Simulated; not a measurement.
## TiS2 (1T sheet): how robust is the cRPA U?

What does U in TiS2 (1T sheet) depend on besides the window?

Program: an electronic-structure code. Level of theory: constrained RPA on PBE, plane waves, PAW. Results are calculated unless marked as measured.

## 1. The starting structure

The cell holds 3 atoms: 1 Ti and 2 S. Its edges and angles: a = 3.417 Å, b = 3.417 Å, c = 29.382 Å, α = 90.0°, β = 90.0°, γ = 120.0°. Vacuum lies along c.

The structure was relaxed with PBE. The structure was generated from a model, not taken from a measurement. The runs that relaxed it are not among those shown. The program's search for lower electronic states was switched off, so nothing shows that the state found is the lowest. The default PAW set here is soft_2. Its files were made with PBE. The Coulomb interaction is cut off across the vacuum.

## 2. Base: Ti t2g + anion p, bands v6 to c3, 6×6×1 mesh, medium accuracy

Constrained RPA screens the interaction with every transition except those inside the target bands, which a later many-body model would treat itself.

Contents of input.yaml:

```yaml
crystal:
  lattice:
    - [0.0, 2.41619581, 2.41619581]
    - [2.41619581, -2.41619581, 0.0]
    - [16.96351674, 16.96351674, -16.96351674]
  atoms:
    - { symbol: Ti, position: [0.0, 0.0, 0.3197713847] }
    - { symbol: S, position: [0.3333333333, 0.6666666667, 0.3680292444] }
    - { symbol: S, position: [0.6666666667, 0.3333333333, 0.2715135249] }
  periodic: [true, true, false]
kpoints:
  mp_grid: { grid: [12, 12, 1] }
hamiltonian:
  xc: pbe
scf:
  occupations: { method: gaussian, width: 0.08 }
  n_extra_bands: 19
  max_iter: 150
  lower_state_search: "off"
output:
  crpa:
    kmesh: [6, 6, 1]
    target_bands: [v6, c3]
    projections:
      - { species: Ti, l: d, shell: 3, orbitals: [dxz, dyz, dxy] }
      - { species: S, l: p, shell: 3 }
  local_orbitals:
    kmesh: [12, 12, 1]
    orbitals:
      - { species: Ti, l: d, shell: 3, orbitals: [dxz, dyz, dxy] }
      - { species: S, l: p, shell: 3 }
    window: { bands: [v6, c3] }
    seedname: lo
```

Started as:

```console
$ dft run input.yaml --threads 8 --pin off --max-ram 14745MiB --backend cpu --events-out ev --progress --plain --runs-dir out
```

Numbers of over 12 decimals in the logs are rounded to 6 here.

The log of the run:

```text
scf.n_extra_bands = 19 over 12 filled bands (N_el = 24.0): the run solves 31 bands
Engine: dft, aarch64-unknown-linux-gnu
Pseudopotentials: kind: paw
Pseudopotential: Ti, paw, valence charge 12, recommended cutoff 420 eV (normal), Ti.paw
Pseudopotential: S, paw, valence charge 6, recommended cutoff 420 eV (normal), S.paw
Functional definition: PBE
  parameter kappa = 0.804
  parameter beta = 0.066725
  exchange = pbe_x(kappa = kappa, mu = beta*pi^2/3)
  correlation = pbe_c(beta = beta)
Crystal: 3 atoms, lattice volume = 297.099 Å³
Basis set: ecut = 420 eV, 5811 PW (Γ)
Bands: 31, of which v1, the nominal top of the filled ones, is band 12 counted from 1 (11 counted from 0)
Symmetry: 12 space group operations
Space group: P-3m1 (ITA 164), of the structure as read, at distance tolerance 6.7e-5 Å
k-points: 19 of 144
Non-local potential: Ti, projectors of the file, l = 0: 3, l = 1: 2, l = 2: 3, l = 3: 1
Non-local potential: S, projectors of the file, l = 0: 2, l = 1: 2, l = 2: 2
PAW form: soft (Blöchl's): semilocal exchange-correlation on the pseudo side does not see the compensation charge
PAW one-centre angular grid: Ti, 590 points (default); XC on 64 Gauss nodes
PAW one-centre angular grid: S, 110 points (default); XC on 64 Gauss nodes
Initial density: superposition of atomic densities (neutral atoms: chi_scale 0, normalization atom), corrected by the library's trained network
Initial wavefunctions: pseudopotential atomic-orbital guess
Functional: x = pbe(κ = 0.804, μ = 0.219515), c = pbe(β = 0.066725)
SCF iter   1: F=—  HF=-4307.693261 eV  |F-HF|=—  |Δ(HF+E_count)|=         —  Δρ=1.58e-3  dr2=1.61e-2  ethr=1.77e-3  ⟨swp⟩=10.3  Hψ=4626  notcnv=0  defer=136
preconditioner: auto → LDOS  [insulator: Δε(μ)=0.107 eV  Ē_g=12.546 eV  σ=0.080 eV  W_gap=0.64  n_scr=16 (ndim 8)  ℏωp=8.6 eV  f_vac=0.771  D(μ)=0.38/eV (n_scr^D=4)  ε∞_Penn≈1.5  β→1.0]
SCF iter   2: F=—  HF=-4307.708348 eV  |F-HF|=—  |Δ(HF+E_count)|=   1.51e-2  Δρ=4.44e-3  dr2=1.40e-1  ethr=6.69e-5  ⟨swp⟩=3.6  Hψ=1194  notcnv=0  defer=266
SCF iter   3: F=—  HF=-4307.692793 eV  |F-HF|=—  |Δ(HF+E_count)|=   1.56e-2  Δρ=4.13e-4  dr2=8.00e-4  ethr=6.69e-5  ⟨swp⟩=2.6  Hψ=606  notcnv=0  defer=266
SCF iter   4: F=—  HF=-4307.692672 eV  |F-HF|=—  |Δ(HF+E_count)|=   1.21e-4  Δρ=7.86e-5  dr2=4.02e-5  ethr=3.33e-6  ⟨swp⟩=3.1  Hψ=660  notcnv=0  defer=266
SCF iter   5: F=—  HF=-4307.692665 eV  |F-HF|=—  |Δ(HF+E_count)|=   6.75e-6  Δρ=2.22e-5  dr2=2.46e-6  ethr=1.68e-7  ⟨swp⟩=3.3  Hψ=694  notcnv=0  defer=266
SCF iter   6: F=-4307.692666 eV  HF=-4307.692665 eV  |F-HF|=8.32e-8  |Δ(HF+E_count)|=   6.43e-7  Δρ=4.24e-6  dr2=2.61e-8  ethr=4.17e-10  ⟨swp⟩=18.1  Hψ=5734  notcnv=0
SCF 1 converged in 6 iterations: F = -4307.692666 eV  dr2 = 2.61e-8
[...]
cRPA screening: q 26/36 (q-point 12)
cRPA screening: q 28/36 (q-point 15)
cRPA screening: q 30/36 (q-point 16)
cRPA screening: q 34/36 (q-point 17)
cRPA screening: q 36/36 (q-point 22)
SCF converged after 6 iterations
Free energy (F): -4307.692666 eV
Harris-Foulkes:  -4307.692665 eV  (|F-HF|=8.32e-8)
Internal energy: -4307.691033 eV  (E = F + TS)
E sigma→0 (E₀):  -4307.691849 eV
Entropy (-TS):   -0.001633 eV (-0.544 meV/atom)
Fermi energy:    -5.773668 eV
--- Per-component energies (eV) ---
  E_band       = -541.020199
  E_kinetic    = 484.590482
  E_local      = -32396.828068  (includes V_loc(G=0)·N_el)
  E_nonlocal   = 62.576748
  E_hartree    = 15892.157818
  E_xc         = -292.123174
  E_vxc        = -297.316420  (∫ρ·V_xc dr)
  E_paw        = -2246.700907  (= ΣΔE_a)
  E_vpaw       = -178.358443  (= ΣTr[D̂ρ^β])
  E_aug_tail   = 0.000134  (compensation charges beyond the density's cutoff)
  E_ewald      = 14188.635935
  E_smearing   = -0.001633  (= −TS)
  E_closure    = 0.000000  (closes the sum)
  Σ components = -4307.692666   (vs F -4307.692666, Δ=0.00e0)
--- Band table (eV; the first three rows and the last of 19) ---
  k-point 0: bands = [... 8 lower, -8.5703, -7.1901, -5.7901, -5.7901, -5.3580, -5.3580, -4.7057, -2.1888, ... 15 higher]
  k-point 1: bands = [... 8 lower, -8.5414, -6.9874, -6.4826, -6.1840, -5.1867, -4.9795, -4.5502, -2.4828, ... 15 higher]
  k-point 2: bands = [... 8 lower, -8.4732, -7.5914, -6.7408, -6.6636, -5.2431, -4.5633, -4.2812, -2.9043, ... 15 higher]
  k-point 18: bands = [... 8 lower, -9.8089, -8.4206, -8.1821, -8.1821, -4.6907, -4.1991, -4.1991, -2.5973, ... 15 higher]
  the weakly bound empty levels are not read free of the cell's end (no_gap_told)
--- cRPA (band scheme, projected local orbitals): target bands 7..15 (1-based), 9 Wannier function(s), 6×6×1 mesh, 30 bands' worth read of 35 solved, ecut_chi 136.0 eV, v(q+G=0) probe_charge, pair densities all_electron ---
  χ-basis size per q: N_G = 1055..1105
  window electrons = 12.0000, filled by tetrahedron_uncorrected; constrained ε̄⁻¹(q = 0, 0) head = 0.701566; min gauge Gram eig = 0.4412
  Kanamori averages over each shell's own Wannier functions (sites counted from 0, functions from 1):
  Each shell's averages of U are screened by what lies outside the whole window alone: parameters of one model of all the shells.
    Site 0, 3D, 3 of 5 d orbitals (Wannier functions 1, 2, 3; wannier90's mr 2, 3, 5):
      screened: U = 5.4306 eV, U' = 4.4880 eV, J = 0.4643 eV
      screened, to within: U = 1.6e-2 eV, U' = 1.6e-2 eV, J = 7.4e-4 eV
      bare: V = 16.1561 eV, V' = 14.9633 eV, J = 0.5848 eV
    Site 1, 3P, 3 of 3 p orbitals (Wannier functions 4, 5, 6; wannier90's mr 1, 2, 3):
      screened: U = 4.8971 eV, U' = 3.9747 eV, J = 0.3747 eV
      screened, to within: U = 9.3e-3 eV, U' = 9.3e-3 eV, J = 7.7e-4 eV
      bare: V = 11.7541 eV, V' = 10.2275 eV, J = 0.5910 eV
    Site 2, 3P, 3 of 3 p orbitals (Wannier functions 7, 8, 9; wannier90's mr 1, 2, 3):
      screened: U = 4.8971 eV, U' = 3.9747 eV, J = 0.3747 eV
      screened, to within: U = 9.3e-3 eV, U' = 9.3e-3 eV, J = 7.7e-4 eV
      bare: V = 11.7541 eV, V' = 10.2275 eV, J = 0.5910 eV
  Hermiticity witness max|P − P†| over intra, direct and exchange elements: 1.24e-14 eV (screened), 8.88e-16 eV (bare)
  Reality witness max|Im| over intra, direct and exchange elements: 5.95e-12 eV (screened), 1.96e-11 eV (bare)
```

The job ended after 93 s (8 threads of Arm Neoverse V2, shared host; peak memory 2.6 GiB).

The column dr2 measures how far the density is from self-consistency, as an energy; F and HF (Harris–Foulkes) agree once it is small.

Numbers from this step:

* U: 5.431 eV
* U prime (inter-orbital): 4.488 eV
* J: 0.4643 eV
* bare V: 16.16 eV
* bare J: 0.5848 eV
* stated bound on U: 0.01534 eV
* U over bare V: 0.3361
* electrons in the window: 12
* head of the constrained inverse dielectric matrix: 0.7016
* least eigenvalue of the projection's overlap: 0.4412
* target functions: 9
* bands in the sums: 30
* r.m.s. miss of the model bands: 3.77e-4 eV
* width of the target bands: 7.027 eV
* weight of the projected orbitals in the window: 0.9558

On the Ti t2g shell, screening brings the on-site interaction from 16.2 eV down to U = 5.43 eV.

## 3. Changed: 9×9×1 mesh

input.yaml: that of step 2 with these lines changed.

```diff
@@ -21,3 +21,3 @@
   crpa:
-    kmesh: [6, 6, 1]
+    kmesh: [9, 9, 1]
     target_bands: [v6, c3]
@@ -26,8 +26 @@
       - { species: S, l: p, shell: 3 }
-  local_orbitals:
-    kmesh: [12, 12, 1]
-    orbitals:
-      - { species: Ti, l: d, shell: 3, orbitals: [dxz, dyz, dxy] }
-      - { species: S, l: p, shell: 3 }
-    window: { bands: [v6, c3] }
-    seedname: lo
```

The log of the run:

```text
[...]
Crystal: 3 atoms, lattice volume = 297.099 Å³
Basis set: ecut = 420 eV, 5811 PW (Γ)
Bands: 31, of which v1, the nominal top of the filled ones, is band 12 counted from 1 (11 counted from 0)
Symmetry: 12 space group operations
[...]
k-points: 19 of 144
[...]
SCF iter   1: F=—  HF=-4307.693261 eV  |F-HF|=—  |Δ(HF+E_count)|=         —  Δρ=1.58e-3  dr2=1.61e-2  ethr=1.77e-3  ⟨swp⟩=10.3  Hψ=4626  notcnv=0  defer=136
[...]
SCF iter   6: F=-4307.692666 eV  HF=-4307.692665 eV  |F-HF|=8.32e-8  |Δ(HF+E_count)|=   6.43e-7  Δρ=4.24e-6  dr2=2.61e-8  ethr=4.17e-10  ⟨swp⟩=18.1  Hψ=5734  notcnv=0
SCF 1 converged in 6 iterations: F = -4307.692666 eV  dr2 = 2.61e-8
[...]
NSCF: frozen V_eff on 12 k-points
[...]
cRPA screening: q 1/81
cRPA screening: q 2/81
cRPA screening: q 6/81 (q-point 3)
cRPA screening: q 10/81 (q-point 4)
cRPA screening: q 14/81 (q-point 5)
[...]
k-point 18: bands = [... 8 lower, -9.8089, -8.4206, -8.1821, -8.1821, -4.6907, -4.1991, -4.1991, -2.5973, ... 15 higher]
  the weakly bound empty levels are not read free of the cell's end (no_gap_told)
[...]
χ-basis size per q: N_G = 1052..1105
[...]
Site 0, 3D, 3 of 5 d orbitals (Wannier functions 1, 2, 3; wannier90's mr 2, 3, 5):
      screened: U = 5.4368 eV, U' = 4.4945 eV, J = 0.4641 eV
      screened, to within: U = 1.6e-2 eV, U' = 1.6e-2 eV, J = 7.2e-4 eV
      bare: V = 16.1492 eV, V' = 14.9565 eV, J = 0.5848 eV
    Site 1, 3P, 3 of 3 p orbitals (Wannier functions 4, 5, 6; wannier90's mr 1, 2, 3):
      screened: U = 4.9192 eV, U' = 3.9969 eV, J = 0.3749 eV
      screened, to within: U = 8.9e-3 eV, U' = 8.9e-3 eV, J = 7.3e-4 eV
      bare: V = 11.7436 eV, V' = 10.2169 eV, J = 0.5910 eV
    Site 2, 3P, 3 of 3 p orbitals (Wannier functions 7, 8, 9; wannier90's mr 1, 2, 3):
      screened: U = 4.9192 eV, U' = 3.9969 eV, J = 0.3749 eV
      screened, to within: U = 8.9e-3 eV, U' = 8.9e-3 eV, J = 7.3e-4 eV
      bare: V = 11.7436 eV, V' = 10.2169 eV, J = 0.5910 eV
[...]
[key lines of the parts left out:]
SCF converged after 6 iterations
Free energy (F): -4307.692666 eV
Fermi energy:    -5.773668 eV
```

Wall time 6.3 min (8 threads); peak memory 2.8 GiB; 48 min of CPU time.

Numbers from this step:

```yaml
u: 5.437 eV
u_prime_inter_orbital: 4.495 eV
j: 0.4641 eV
bare_v: 16.15 eV
bare_j: 0.5848 eV
stated_bound_on_u: 0.01523 eV
u_over_bare_v: 0.3367
electrons_in_the_window: 12
head_of_the_constrained_inverse_dielectric_matrix: 0.7281
least_eigenvalue_of_the_projection_s_overlap: 0.4412
target_functions: 9
bands_in_the_sums: 30
width_of_the_target_bands: 7.027 eV
weight_of_the_projected_orbitals_in_the_window: 0.9558
```

On the Ti t2g shell, screening brings the on-site interaction from 16.1 eV down to U = 5.44 eV.

## 4. Changed: 3×3×1 mesh

input.yaml: that of step 3 with these lines changed.

```diff
@@ -21,3 +21,3 @@
   crpa:
-    kmesh: [9, 9, 1]
+    kmesh: [3, 3, 1]
     target_bands: [v6, c3]
```

The log of the run:

```text
[...]
Crystal: 3 atoms, lattice volume = 297.099 Å³
Basis set: ecut = 420 eV, 5811 PW (Γ)
Bands: 31, of which v1, the nominal top of the filled ones, is band 12 counted from 1 (11 counted from 0)
Symmetry: 12 space group operations
[...]
k-points: 19 of 144
[...]
screened: U = 4.9477 eV, U' = 4.0312 eV, J = 0.3713 eV
      screened, to within: U = 1.2e-2 eV, U' = 1.2e-2 eV, J = 9.3e-4 eV
      bare: V = 11.8193 eV, V' = 10.2999 eV, J = 0.5873 eV
    Site 2, 3P, 3 of 3 p orbitals (Wannier functions 7, 8, 9; wannier90's mr 1, 2, 3):
      screened: U = 4.9477 eV, U' = 4.0312 eV, J = 0.3713 eV
      screened, to within: U = 1.2e-2 eV, U' = 1.2e-2 eV, J = 9.3e-4 eV
      bare: V = 11.8193 eV, V' = 10.2999 eV, J = 0.5873 eV
[...]
[key lines of the parts left out:]
SCF converged after 6 iterations
Free energy (F): -4307.692666 eV
Fermi energy:    -5.773668 eV
```

Elapsed: 15 s, on 8 threads; peak memory 2.5 GiB; 1.8 min of CPU time.

Numbers from this step:

* U: 5.570 eV
* U prime (inter-orbital): 4.621 eV
* J: 0.4681 eV
* bare V: 16.29 eV
* bare J: 0.5882 eV
* stated bound on U: 0.01602 eV
* U over bare V: 0.3420
* electrons in the window: 12
* head of the constrained inverse dielectric matrix: 0.6923
* least eigenvalue of the projection's overlap: 0.4412
* target functions: 9
* bands in the sums: 30
* width of the target bands: 7.027 eV
* weight of the projected orbitals in the window: 0.9558

On the Ti t2g shell, screening brings the on-site interaction from 16.3 eV down to U = 5.57 eV.

## 5. Changed: sums over states

input.yaml: that of step 4 with these lines changed.

```diff
@@ -21,3 +21,3 @@
   crpa:
-    kmesh: [3, 3, 1]
+    kmesh: [6, 6, 1]
     target_bands: [v6, c3]
@@ -26 +26,4 @@
       - { species: S, l: p, shell: 3 }
+    accuracy: sum_over_states
+    n_empty_bands: 48
+    ecut_chi: 250
```

The log of the run:

```text
[...]
Crystal: 3 atoms, lattice volume = 297.099 Å³
Basis set: ecut = 420 eV, 5811 PW (Γ)
Bands: 31, of which v1, the nominal top of the filled ones, is band 12 counted from 1 (11 counted from 0)
Symmetry: 12 space group operations
[...]
k-points: 19 of 144
[...]
screened: U = 5.5347 eV, U' = 4.5061 eV, J = 0.5102 eV
      bare: V = 16.1561 eV, V' = 14.9633 eV, J = 0.5848 eV
    Site 1, 3P, 3 of 3 p orbitals (Wannier functions 4, 5, 6; wannier90's mr 1, 2, 3):
      screened: U = 5.0960 eV, U' = 4.0204 eV, J = 0.4327 eV
      bare: V = 11.7541 eV, V' = 10.2275 eV, J = 0.5910 eV
    Site 2, 3P, 3 of 3 p orbitals (Wannier functions 7, 8, 9; wannier90's mr 1, 2, 3):
      screened: U = 5.0960 eV, U' = 4.0204 eV, J = 0.4327 eV
      bare: V = 11.7541 eV, V' = 10.2275 eV, J = 0.5910 eV
[...]
[key lines of the parts left out:]
SCF converged after 6 iterations
Free energy (F): -4307.692666 eV
Fermi energy:    -5.773668 eV
```

The job ended after 32 s (8 threads; peak memory 1.1 GiB; 3.7 min of CPU time).

This variant gives U = 5.53 eV against 5.43 eV. It is a finite sum over empty states with no bound on its error and stays out of the table below.

## 6. Changed: smooth pair densities

input.yaml: that of step 5 with these lines changed.

```diff
@@ -26,4 +26,2 @@
       - { species: S, l: p, shell: 3 }
-    accuracy: sum_over_states
-    n_empty_bands: 48
-    ecut_chi: 250
+    pair_densities: pseudo
```

The log of the run:

```text
[...]
Crystal: 3 atoms, lattice volume = 297.099 Å³
Basis set: ecut = 420 eV, 5811 PW (Γ)
Bands: 31, of which v1, the nominal top of the filled ones, is band 12 counted from 1 (11 counted from 0)
Symmetry: 12 space group operations
[...]
k-points: 19 of 144
[...]
screened, sum over states alone: U = 5.3816 eV, U' = 4.1976 eV, J = 0.4848 eV
      bare: V = 11.7541 eV, V' = 10.2275 eV, J = 0.5910 eV
    Site 2, 3P, 3 of 3 p orbitals (Wannier functions 7, 8, 9; wannier90's mr 1, 2, 3):
      screened: U = 4.9028 eV, U' = 3.9754 eV, J = 0.3774 eV
      screened, to within: U = 4.2e-3 eV, U' = 4.2e-3 eV, J = 3.8e-4 eV
      screened, sum over states alone: U = 5.3816 eV, U' = 4.1976 eV, J = 0.4848 eV
      bare: V = 11.7541 eV, V' = 10.2275 eV, J = 0.5910 eV
[...]
[key lines of the parts left out:]
SCF converged after 6 iterations
Free energy (F): -4307.692666 eV
Fermi energy:    -5.773668 eV
```

The job ended after 83 s (8 threads; peak memory 2.5 GiB).

Numbers from this step:

```yaml
u: 5.449 eV
u_prime_inter_orbital: 4.489 eV
j: 0.4734 eV
bare_v: 16.16 eV
bare_j: 0.5848 eV
stated_bound_on_u: 0.01467 eV
u_over_bare_v: 0.3373
electrons_in_the_window: 12
head_of_the_constrained_inverse_dielectric_matrix: 0.7017
least_eigenvalue_of_the_projection_s_overlap: 0.4412
target_functions: 9
bands_in_the_sums: 30
width_of_the_target_bands: 7.027 eV
weight_of_the_projected_orbitals_in_the_window: 0.9558
```

On the Ti t2g shell, screening brings the on-site interaction from 16.2 eV down to U = 5.45 eV.

## 7. Changed: more bands than orbitals

input.yaml: that of step 6 with these lines changed.

```diff
@@ -22,3 +22,3 @@
     kmesh: [6, 6, 1]
-    target_bands: [v6, c3]
+    target_bands: [v6, c4]
     projections:
@@ -26,2 +26 @@
       - { species: S, l: p, shell: 3 }
-    pair_densities: pseudo
```

The log of the run:

```text
Error: invalid value for `output.crpa.projections`: 9 orbital(s) selected but the target window spans 10 band(s); name one orbital per band of it
```

Elapsed: 0.05 s, on 8 threads; peak memory 0.076 GiB.

The program refused the input before any cycle.

The program's message: “Error: invalid value for `output.crpa.projections`: 9 orbital(s) selected but the target window spans 10 band(s); name one orbital per band of it”

The fault put into this input: more bands than orbitals.

(Continued in part 2 of 2.)

[Paths, hosts, dates, memory and timing lines, banners, echoed tables and standing remarks are left out of the program output.]

[Logs are printed without paths, hosts, clocks, repeated set-up lines and the standing remarks that a program may print on its own settings, such as how far it seeks lower states.]

[Runs of the session that timed out or met a known fault of the program may be left out.]

[Hosts, paths, dates, database ids (printed as entryN), source tags and the programs' standing remarks are cut or masked in the printed files.]
